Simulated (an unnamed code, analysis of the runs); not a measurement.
# Scatterers in a linear C chain, part 4 of 6

Aim: how strongly do single defects scatter electrons in this chain?

unnamed code; DFT PBEsol, plane waves, PAW; relaxation of a chain's period (the session's first sound run).

So far, conductance of the junction (G₀): step 5 (the open system, 18 atoms, spin collinear, defect OH placed …) 1.01.

### Step 7. Transmission between the leads, 16 atoms, spin none, defect one atom moved sideways, not relaxed

This step: DFT PBEsol, plane waves, PAW; transmission of a junction in a chain (unnamed code).

System of this step: linear C chain, one atom moved sideways, not relaxed. The cell holds 16 atoms: 16 C. Its edges and angles: a = 7.500 Å, b = 7.500 Å, c = 20.498 Å, α = 90.0°, β = 90.0°, γ = 90.0°. Regions: held atoms, 8 atoms (8 C); free atoms, 8 atoms (8 C). Vacuum lies along a and b. The structure's axis is c.

The transmission is computed for this geometry, without spin, unlike the transmission run before.

Input file input.yaml:

```yaml
crystal:
  lattice:
    - [7.5, 0.0, 0.0]
    - [0.0, 7.5, 0.0]
    - [0.0, 0.0, 20.4980740398]
  atoms:
    - { symbol: C, position: [0.5, 0.5, 0.0] }
    - { symbol: C, position: [0.5, 0.5, 0.0625] }
    - { symbol: C, position: [0.5, 0.5, 0.125] }
    - { symbol: C, position: [0.5, 0.5, 0.1875] }
    - { symbol: C, position: [0.5, 0.5, 0.25] }
    - { symbol: C, position: [0.5, 0.5, 0.3125] }
    - { symbol: C, position: [0.5, 0.5, 0.375] }
    - { symbol: C, position: [0.5, 0.5, 0.4375] }
    - { symbol: C, position: [0.606666667, 0.5, 0.5] }
    - { symbol: C, position: [0.5, 0.5, 0.5625] }
    - { symbol: C, position: [0.5, 0.5, 0.625] }
    - { symbol: C, position: [0.5, 0.5, 0.6875] }
    - { symbol: C, position: [0.5, 0.5, 0.75] }
    - { symbol: C, position: [0.5, 0.5, 0.8125] }
    - { symbol: C, position: [0.5, 0.5, 0.875] }
    - { symbol: C, position: [0.5, 0.5, 0.9375] }
kpoints:
  mp_grid: { grid: [1, 1, 6] }
scf:
  occupations: { method: fermi_dirac, width: 0.05 }
hamiltonian:
  xc: pbesol
output:
  transmission:
    e_range: [-2, 2]
    de: 0.035
    kmesh: [1, 1]
    reduced_basis: true
    leads: [[15, 0]]
  dos: { projected: true, e_range: [-4, 3] }
  write_potential: true
  write_density: true
  volumetric_format: npy
```

Run with:

```bash
> dft run input.yaml --threads 4 --pin off --max-ram 8192MiB --backend cpu --events-out ev --progress --plain --runs-dir out
```

Numbers of over 12 decimals in the logs are rounded to 6 here.

Output:

```text
[...]
Crystal: 16 atoms, lattice volume = 1153.017 Å³
Basis set: ecut = 420 eV, 22581 PW (Γ)
Bands: 48, of which v1, the nominal top of the filled ones, is band 32 counted from 1 (31 counted from 0)
Symmetry: 4 space group operations
[...]
k-points: 4 of 6
[...]
SCF iter   1: F=—  HF=-3926.714464 eV  |F-HF|=—  |Δ(HF+E_count)|=         —  Δρ=3.69e-3  dr2=1.22e-1  ethr=1.77e-3  ⟨swp⟩=13.5  Hψ=1351  notcnv=0  defer=15
[...]
SCF iter   7: F=-3926.728533 eV  HF=-3926.728533 eV  |F-HF|=2.24e-8  |Δ(HF+E_count)|=   3.11e-7  Δρ=1.53e-6  dr2=1.93e-8  ethr=1.56e-10  ⟨swp⟩=22.2  Hψ=1269  notcnv=0
SCF 1 converged in 7 iterations: F = -3926.728533 eV  dr2 = 1.93e-8
[...]
transmission: 26 of 156 steps passed
transmission: 52 of 156 steps passed
[...]
transmission: 156 of 156 steps passed
[...]
SCF converged after 7 iterations
Free energy (F): -3926.728533 eV
[...]
Internal energy: -3926.700149 eV  (E = F + TS)
E sigma→0 (E₀):  -3926.714341 eV
Entropy (-TS):   -0.028384 eV (-1.774 meV/atom)
Fermi energy:    -3.911114 eV
[...]
--- Band table (eV) ---
  k-point 0: bands = [... 28 lower, -6.0779, -5.8825, -4.3491, -3.9499, -3.8338, -3.7778, -2.1425, -1.2951, ... 12 higher]
  k-point 1: bands = [... 28 lower, -5.8488, -5.6655, -4.5470, -4.2109, -3.7520, -3.3865, -2.2647, -1.6076, ... 12 higher]
  k-point 2: bands = [... 28 lower, -5.5577, -5.3405, -4.8507, -4.5967, -3.4601, -2.9576, -2.5091, -2.0511, ... 12 higher]
  k-point 3: bands = [... 28 lower, -5.3530, -5.0623, -5.0537, -4.9022, -3.2979, -2.6601, -2.5826, -2.4336, ... 12 higher]
--- Transmission ---
  basis      : 497 plane waves across, 26 finite elements along
  points     : 1, standing for a mesh of 1 x 1
[...]
filled         : 62.7 meV over the level at which it is neutral
    channels       : 2.000000e0 a spin
[...]
junction   : crystal 0 to crystal 0, 0.11 to 19.33 Å
    transmission   : 1.660629e0 a spin
    error estimate : 1.838054e-4 a spin from the reduction of the transverse basis, at the most 2.705186e-4 at -1.965000 eV
    conductance    : 2.2861e14 S/m² at 300 K (2.2859e14 on every other energy)
[...]
resistance     : 7.4446e-4 Ω µm² beyond half of each lead's own
```

The job ended after 15 s (4 threads of Arm Neoverse V2, shared host; peak memory 1.2 GiB).

Numbers from this step:

```yaml
energy_at_zero_smearing: -3926.7143 eV
transmission_at_the_energy_nearest_the_fermi_level_one_spin: 1.661
step_of_the_lead_s_hamiltonian: 9.5 meV
conductance_of_the_junction: 1.660 G₀
```

The transmission, one spin by energy, zero at the Fermi level:

| energy (eV) | transmission, one spin |
| --- | --- |
| -2.00 | 1.74 |
| -1.90 | 1.74 |
| -1.79 | 1.74 |
| -1.69 | 1.74 |
| -1.58 | 1.75 |
| -1.48 | 1.75 |
| -1.37 | 1.75 |
| -1.23 | 1.75 |
| -1.12 | 1.75 |
| -1.02 | 1.74 |
| -0.92 | 1.74 |
| -0.81 | 1.74 |
| -0.70 | 1.73 |
| -0.60 | 1.73 |
| -0.49 | 1.72 |
| -0.39 | 1.71 |
| -0.28 | 1.70 |
| -0.18 | 1.69 |
| -0.07 | 1.67 |
| -0.01 | 1.66 |
| 0.07 | 1.65 |
| 0.17 | 1.63 |
| 0.28 | 1.61 |
| 0.38 | 1.59 |
| 0.48 | 1.56 |
| 0.59 | 1.54 |
| 0.69 | 1.52 |
| 0.80 | 1.49 |
| 0.91 | 1.46 |
| 1.01 | 1.44 |
| 1.11 | 1.41 |
| 1.22 | 1.39 |
| 1.36 | 1.35 |
| 1.47 | 1.33 |
| 1.57 | 1.30 |
| 1.68 | 1.27 |
| 1.78 | 1.25 |
| 1.89 | 1.22 |
| 1.99 | 1.19 |

The open channels of the lead, one spin stays at 2 for energy from -2 to 1.99 eV.

Projected DOS an atom over height of the atomic layer and energy from the Fermi level. Layers: C C C C C C C C C C C C C C C C (hydrogen named only where alone); broadened by a Gaussian of 0.15 eV, since few k-points sample the long cell.

Ten even steps from '_' (0.073 states/eV) to '@' (0.692 states/eV), each cell a mean:
```
--__--....--__==++==__--....--__
..__..____..__::::::__..____..__
________________::______________
__::__::__::..::##::..::__::__::
..==..--..--..==@@==..--..--..==
__--__--__--__======__--__--__--
__::__::__::__::..::__::__::__::
..............::++::............
--..--..--::----@@----::--..--..
--..--::::::::--##--::::::::--..
--__::..::::..--::--..::::..::__
::..::..::....--++--....::..::..
::--::--::::----@@----::::--::--
::::::::::::::==%%==::::::::::::
__::....::..::------::..::....::
..----::==::--==##==--::==::----
::==--::==--::**@@**::--==::--==
..::::..--::::==##==::::--..::::
++::..++--..==++++++==..--++..::
%%--::##++..**@@%%@@**..++##::--
==::..==--..--******--..--==..::
__--**--__==**==::==**==__--**--
```
Columns: height of the atomic layer (Å) from 0 to 19.2; rows upwards: energy from the Fermi level (eV) from -3.98 to 1.47.

The conductance is 1.66 G₀, with 2 channels a spin open in the lead. The lead's Hamiltonian steps by 9.5 meV, which the program lets pass, though it counts in the error estimate.

### Step 8. Conductance and thermopower from T(E), 16 atoms

This step: Landauer integrals over the computed T(E), interpolated linearly between its energies (analysis of the runs above).

This step gave:

| Item | Value |
| --- | --- |
| conductance at 300 K, interpolated from T(E) | 1.660 G₀ |
| thermopower at 300 K | 0.7338 μV/K |

T(E) held rigid; rough near sharp steps of T(E). Conductance at 300 K against shift of the leads' level:

| shift of the leads' level (eV) | conductance at 300 K (G₀) |
| --- | --- |
| -1.6 | 1.75 |
| -1.4 | 1.75 |
| -1.2 | 1.75 |
| -1.0 | 1.74 |
| -0.8 | 1.74 |
| -0.6 | 1.73 |
| -0.4 | 1.71 |
| -0.2 | 1.69 |
| 0.0 | 1.66 |
| 0.2 | 1.62 |
| 0.4 | 1.58 |
| 0.6 | 1.54 |
| 0.8 | 1.49 |
| 1.0 | 1.44 |
| 1.2 | 1.39 |
| 1.4 | 1.34 |
| 1.6 | 1.29 |

T(E) held rigid; rough near sharp steps of T(E). The thermopower at 300 K by shift of the leads' level:

| shift of the leads' level (eV) | thermopower at 300 K (μV/K) |
| --- | --- |
| -1.6 | -0.0200 |
| -1.4 | -0.00577 |
| -1.2 | 0.0192 |
| -1.0 | 0.0697 |
| -0.8 | 0.153 |
| -0.6 | 0.270 |
| -0.4 | 0.414 |
| -0.2 | 0.574 |
| 0.0 | 0.734 |
| 0.2 | 0.880 |
| 0.4 | 1.00 |
| 0.6 | 1.10 |
| 0.8 | 1.18 |
| 1.0 | 1.24 |
| 1.2 | 1.30 |
| 1.4 | 1.36 |
| 1.6 | 1.43 |

The two levels move by half the bias each and T(E) is held rigid. The current from the zero-bias T(E) by bias:

| bias (V) | current from the zero-bias T(E) (μA) |
| --- | --- |
| 0.000 | 0 |
| 0.100 | 12.9 |
| 0.200 | 25.7 |
| 0.300 | 38.6 |
| 0.400 | 51.4 |
| 0.500 | 64.2 |
| 0.600 | 77.0 |
| 0.700 | 89.8 |
| 0.800 | 103 |
| 0.900 | 115 |
| 1.000 | 128 |
| 1.100 | 141 |
| 1.200 | 153 |
| 1.300 | 166 |
| 1.400 | 179 |
| 1.500 | 191 |
| 1.600 | 204 |
| 1.700 | 216 |
| 1.800 | 229 |
| 1.900 | 241 |
| 2.000 | 253 |

The thermopower is 0.734 μV/K. The Lorenz ratio is 1.00, where the Wiedemann-Franz law gives 1. Moving the level by up to 0.1 eV either way gives 0.65 to 0.81 μV/K.

### Step 9. Relaxation of the scattering region, 16 atoms, defect one C replaced by Y

This step: DFT PBEsol, plane waves, PAW; relaxation of a junction in a chain, ends held (unnamed code).

System of this step: linear C chain, one C replaced by Y. The cell holds 16 atoms: 15 C and 1 Y. Its edges and angles: a = 7.500 Å, b = 7.500 Å, c = 22.550 Å, α = 90.0°, β = 90.0°, γ = 90.0°. Regions: held atoms, 7 atoms (7 C); free atoms, 9 atoms (8 C and 1 Y). Vacuum lies along a and b. The structure's axis is c.

9 atoms at the defect are free to relax, while 7 stay where the perfect chain has them, so that the ends still repeat as a lead.

Input file input.yaml:

```yaml
crystal:
  lattice:
    - [7.5, 0.0, 0.0]
    - [0.0, 7.5, 0.0]
    - [0.0, 0.0, 22.5500740398]
  atoms:
    - { symbol: C, position: [0.5, 0.5, 0.0] }
    - { symbol: C, position: [0.5, 0.5, 0.056812657] }
    - { symbol: C, position: [0.5, 0.5, 0.113625315] }
    - { symbol: C, position: [0.5, 0.5, 0.170437972] }
    - { symbol: C, position: [0.5, 0.5, 0.227250629] }
    - { symbol: C, position: [0.5, 0.5, 0.284063286] }
    - { symbol: C, position: [0.5, 0.5, 0.340875944] }
    - { symbol: C, position: [0.5, 0.5, 0.397688601] }
    - { symbol: "Y", position: [0.5, 0.5, 0.5], spin: 1.0 }
    - { symbol: C, position: [0.5, 0.5, 0.602311399] }
    - { symbol: C, position: [0.5, 0.5, 0.659124056] }
    - { symbol: C, position: [0.5, 0.5, 0.715936714] }
    - { symbol: C, position: [0.5, 0.5, 0.772749371] }
    - { symbol: C, position: [0.5, 0.5, 0.829562028] }
    - { symbol: C, position: [0.5, 0.5, 0.886374685] }
    - { symbol: C, position: [0.5, 0.5, 0.943187343] }
magnetization:
  spin_polarized: true
kpoints:
  mp_grid: { grid: [1, 1, 3] }
scf:
  occupations: { method: fermi_dirac, width: 0.05 }
hamiltonian:
  xc: pbesol
relax:
  constraints: [{ sites: [0, 1, 2, 3, 13, 14, 15] }]
  f_tol: 0.03
  max_steps: 40
```

Output:

```text
[...]
Crystal: 16 atoms, lattice volume = 1268.442 Å³
Basis set: ecut = 420 eV, 24843 PW (Γ), exchange–correlation on 108×108×320 points (8 copies of the dense FFT grid, shifted against one another)
Bands: 52, of which v1, the nominal top of the filled ones, is band 36 counted from 1 (35 counted from 0)
Symmetry: 16 space group operations
[...]
k-points: 2 of 3
[...]
Starting moments: Σ|m| = 1 μB on 1 of 16 sites
[...]
SCF iter   1: F=—  HF=-7493.266002 eV  |F-HF|=—  |Δ(HF+E_count)|=         —  Δρ=2.59e-2 (↑2.59e-2 ↓2.51e-2)  dr2=4.86e1  dr2_m=8.49e-2  M=0.144 μB ∫|m|=0.200 μB  β_m=0.30  ethr=3.10e-3  ⟨swp⟩=6.0  Hψ=923  notcnv=0  defer=12
[...]
SCF iter  21: F=-7475.676810 eV  HF=-7475.676811 eV  |F-HF|=6.00e-7  |Δ(HF+E_count)|=   1.02e-6  Δρ=2.81e-6 (↑1.36e-6 ↓2.81e-6)  dr2=1.13e-6  dr2_m=1.34e-8  M=0.766 μB ∫|m|=1.992 μB  ethr=8.90e-10  ⟨swp⟩=1.5  Hψ=573  notcnv=0
SCF 1 converged in 21 iterations: F = -7475.676810 eV  dr2 = 1.13e-6
[...]
relax step   1: F+E_penalty+E_count = -7475.67681045 eV  Δ(F+E_penalty+E_count) = +0.000e0 eV  max|allowed force component| = 2.610e0 eV/Å  Δτ_max = 0.0000 Å  (21 SCF iters, dr2 threshold 2.25e-5 eV, accepted)
[...]
SCF iter  12: F=-7475.784106 eV  HF=-7475.784108 eV  |F-HF|=2.32e-6  |Δ(HF+E_count)|=   2.75e-6  Δρ=6.83e-6 (↑6.83e-6 ↓4.66e-6)  dr2=3.29e-6  dr2_m=2.61e-7  M=0.840 μB ∫|m|=1.744 μB  ethr=1.78e-8  ⟨swp⟩=1.8  Hψ=624  notcnv=0
SCF 2 converged in 12 iterations: F = -7475.784106 eV  dr2 = 3.29e-6
relax step   2: F+E_penalty+E_count = -7475.78410606 eV  Δ(F+E_penalty+E_count) = -1.073e-1 eV  max|allowed force component| = 8.870e-1 eV/Å  Δτ_max = 0.0383 Å  (12 SCF iters, dr2 threshold 1.00e-4 eV, accepted)
SCF iter   1: F=—  HF=-7475.795378 eV  |F-HF|=—  |Δ(HF+E_count)|=         —  Δρ=4.34e-4 (↑4.09e-4 ↓4.34e-4)  dr2=8.99e-3  dr2_m=1.34e-4  M=0.842 μB ∫|m|=1.780 μB  β_m=0.65  ethr=3.68e-5  ⟨swp⟩=5.5  Hψ=517  notcnv=0  defer=23
[...]
SCF iter  12: F=-7475.794580 eV  HF=-7475.794580 eV  |F-HF|=4.95e-7  |Δ(HF+E_count)|=   3.77e-7  Δρ=2.28e-6 (↑2.06e-6 ↓2.28e-6)  dr2=5.64e-7  dr2_m=4.03e-8  M=0.834 μB ∫|m|=1.906 μB  ethr=1.30e-10  ⟨swp⟩=1.0  Hψ=656  notcnv=0
SCF 3 converged in 12 iterations: F = -7475.794580 eV  dr2 = 5.64e-7
relax step   3: F+E_penalty+E_count = -7475.79457954 eV  Δ(F+E_penalty+E_count) = -1.047e-2 eV  max|allowed force component| = 2.386e-1 eV/Å  Δτ_max = 0.0057 Å  (12 SCF iters, dr2 threshold 4.92e-5 eV, accepted)
[...]
relax step   4: F+E_penalty+E_count = -7475.79283391 eV  Δ(F+E_penalty+E_count) = +1.746e-3 eV  max|allowed force component| = 4.016e-1 eV/Å  Δτ_max = 0.0066 Å  (11 SCF iters, dr2 threshold 4.12e-6 eV, rejected (line search))
[...]
relax step   5: F+E_penalty+E_count = -7475.79605738 eV  Δ(F+E_penalty+E_count) = -1.478e-3 eV  max|allowed force component| = 6.048e-2 eV/Å  Δτ_max = 0.0032 Å  (16 SCF iters, accepted)
SCF iter   1: F=—  HF=-7475.796624 eV  |F-HF|=—  |Δ(HF+E_count)|=         —  Δρ=8.38e-5 (↑8.19e-5 ↓8.38e-5)  dr2=3.45e-4  dr2_m=2.36e-6  M=0.827 μB ∫|m|=2.027 μB  β_m=0.65  ethr=9.08e-6  ⟨swp⟩=2.2  Hψ=301  notcnv=0  defer=24
[...]
SCF iter  14: F=-7475.796176 eV  HF=-7475.796176 eV  |F-HF|=6.70e-10  |Δ(HF+E_count)|=   1.06e-9  Δρ=1.08e-7 (↑4.50e-8 ↓1.08e-7)  dr2=9.40e-10  dr2_m=3.52e-11  M=0.825 μB ∫|m|=2.056 μB  ethr=2.82e-11  ⟨swp⟩=2.0  Hψ=468  notcnv=0
SCF 6 converged in 14 iterations: F = -7475.796176 eV  dr2 = 9.40e-10
relax step   6: F+E_penalty+E_count = -7475.79617619 eV  Δ(F+E_penalty+E_count) = -1.188e-4 eV  max|allowed force component| = 1.035e-2 eV/Å  Δτ_max = 0.0022 Å  (14 SCF iters, accepted)
NSCF: frozen V_eff on 2 k-points
the search or the solves at the SCF's close seem to have found levels that the self-consistency loop had missed (the run counts 1). By its estimate they hold under 1e-12 electrons; where the run keeps them, the occupations were computed again with them
SCF converged after 14 iterations
Magnetization: 0.8254 μB (35.9127 up, 35.0873 down)
Absolute magnetization: 2.0550 μB (∫|ρ↑−ρ↓|, with the PAW one-centre terms)
[...]
Per-site moments (μB) at R_I (Å): [(-0.022656, 0.528466), (0.061389, 0.528466), (-0.021684, 0.528466), (0.061988, 0.528466), (-0.018316, 0.522688), (0.055144, 0.522688), (-0.012422, 0.525400), (0.043577, 0.525400), (-0.032482, 0.937071), (0.043577, 0.525400), (-0.012422, 0.525400), (0.055144, 0.522688), (-0.018316, 0.522688), (0.061988, 0.528466), (-0.021684, 0.528466), (0.061389, 0.528466)]
Free energy (F): -7475.796176 eV
[...]
Internal energy: -7475.718800 eV  (E = F + TS)
E sigma→0 (E₀):  -7475.757488 eV
Entropy (-TS):   -0.077377 eV (-4.836 meV/atom)
Fermi energy:    -3.174088 eV
[...]
--- Forces (eV/Å), atoms counted from 1 ---
  atom   1  C      0.00000000    -0.00000000     0.00000000
  atom   2  C      0.00000000     0.00000000    -0.45864398
  atom   3  C      0.00000000     0.00000000     0.99943047
  atom   4  C      0.00000000     0.00000000    -0.30177133
  atom   5  C      0.00000000     0.00000000    -0.00521524
  atom   6  C      0.00000000     0.00000000     0.01034698
  atom   7  C      0.00000000     0.00000000    -0.00461434
  atom   8  C      0.00000000     0.00000000    -0.00039050
  atom   9  Y      0.00000000     0.00000000     0.00000000
  atom  10  C      0.00000000     0.00000000     0.00039050
  atom  11  C      0.00000000     0.00000000     0.00461434
  atom  12  C      0.00000000     0.00000000    -0.01034698
  atom  13  C      0.00000000     0.00000000     0.00521524
  atom  14  C      0.00000000     0.00000000     0.30177133
  atom  15  C      0.00000000     0.00000000    -0.99943047
  atom  16  C      0.00000000     0.00000000     0.45864398
  max |Σ_I F_I| component: 2.22e-16 eV/Å
--- Band table (eV) ---
  k-point 0 ↑: bands = [... 32 lower, -4.3677, -4.3677, -3.5253, -3.5253, -2.7645, -2.0166, -1.9257, -1.7969, ... 12 higher]
  k-point 1 ↑: bands = [... 32 lower, -4.5068, -4.5068, -3.3072, -3.3072, -2.7645, -2.3029, -2.3029, -2.0166, ... 12 higher]
  k-point 0 ↓: bands = [... 32 lower, -4.2824, -4.2824, -3.2912, -3.2912, -3.1493, -2.3076, -2.2125, -1.7312, ... 12 higher]
  k-point 1 ↓: bands = [... 32 lower, -4.4080, -4.4080, -3.1493, -3.0489, -3.0489, -2.3076, -2.2805, -2.2805, ... 12 higher]
--- Relaxed structure (6 steps of the walk, 5 accepted, 0 SCFs on fresh bases) ---
  F+E_penalty+E_count = -7475.79617619 eV   max|allowed force component| = 1.035e-2 eV/Å
  atoms:
    - { symbol: C, position: [0.5, 0.5, 0.0] }
    - { symbol: C, position: [0.5, 0.5, 0.056813] }
    - { symbol: C, position: [0.5, 0.5, 0.113625315] }
    - { symbol: C, position: [0.5, 0.5, 0.170437972] }
    - { symbol: C, position: [0.5, 0.5, 0.228121] }
    - { symbol: C, position: [0.5, 0.5, 0.284312] }
    - { symbol: C, position: [0.5, 0.5, 0.342777] }
    - { symbol: C, position: [0.5, 0.5, 0.399260] }
    - { symbol: Y, position: [0.5, 0.5, 0.500000] }
    - { symbol: C, position: [0.5, 0.5, 0.600740] }
    - { symbol: C, position: [0.5, 0.5, 0.657223] }
    - { symbol: C, position: [0.5, 0.5, 0.715688] }
    - { symbol: C, position: [0.5, 0.5, 0.771879] }
    - { symbol: C, position: [0.5, 0.5, 0.829562] }
    - { symbol: C, position: [0.5, 0.5, 0.886375] }
    - { symbol: C, position: [0.5, 0.5, 0.943187343] }
```

The job ended after 54 s (4 threads; peak memory 1.8 GiB; 3.3 min of CPU time).

The steps of the relaxation:

| step | energy less that of the first step (eV) | largest force component (eV/Å) |
| --- | --- | --- |
| 1 | 0.0000 | 2.6095 |
| 2 | -0.1073 | 0.8870 |
| 3 | -0.1178 | 0.2386 |
| 4 | -0.1160 | 0.4016 |
| 5 | -0.1192 | 0.0605 |
| 6 | -0.1194 | 0.0103 |

Relaxation step 4 was tried and not accepted.

Forces are held to the 16 operations that the run works with; a distortion that breaks them can't arise in this run.

The atoms that moved most (Å):

| atom | dx | dy | dz | length |
| --- | --- | --- | --- | --- |
| C11 | 0.000 | 0.000 | -0.043 | 0.043 |
| C7 | 0.000 | 0.000 | 0.043 | 0.043 |
| C10 | 0.000 | 0.000 | -0.035 | 0.035 |
| C8 | 0.000 | 0.000 | 0.035 | 0.035 |
| C13 | 0.000 | 0.000 | -0.020 | 0.020 |
| C5 | 0.000 | 0.000 | 0.020 | 0.020 |
| C12 | 0.000 | 0.000 | -0.006 | 0.006 |
| C6 | 0.000 | 0.000 | 0.006 | 0.006 |

This step gave:

| Property | Result |
| --- | --- |
| energy at zero smearing | -7475.7575 eV |
| total moment | 0.8254 μB |
| absolute moment | 2.055 μB |

The largest force component on a free atom ends at 0.010 eV/Å, under the limit of 0.03. Y ends nearest to C at 2.27 Å and C at 2.27 Å.

(Continued in part 5 of 6.)

[Logs are printed without paths, hosts, clocks, repeated set-up lines and the standing remarks that a program may print on its own settings, such as how far it seeks lower states.]

[Hosts, paths, dates, database ids (printed as entryN), source tags and the programs' standing remarks are cut or masked in the printed files.]
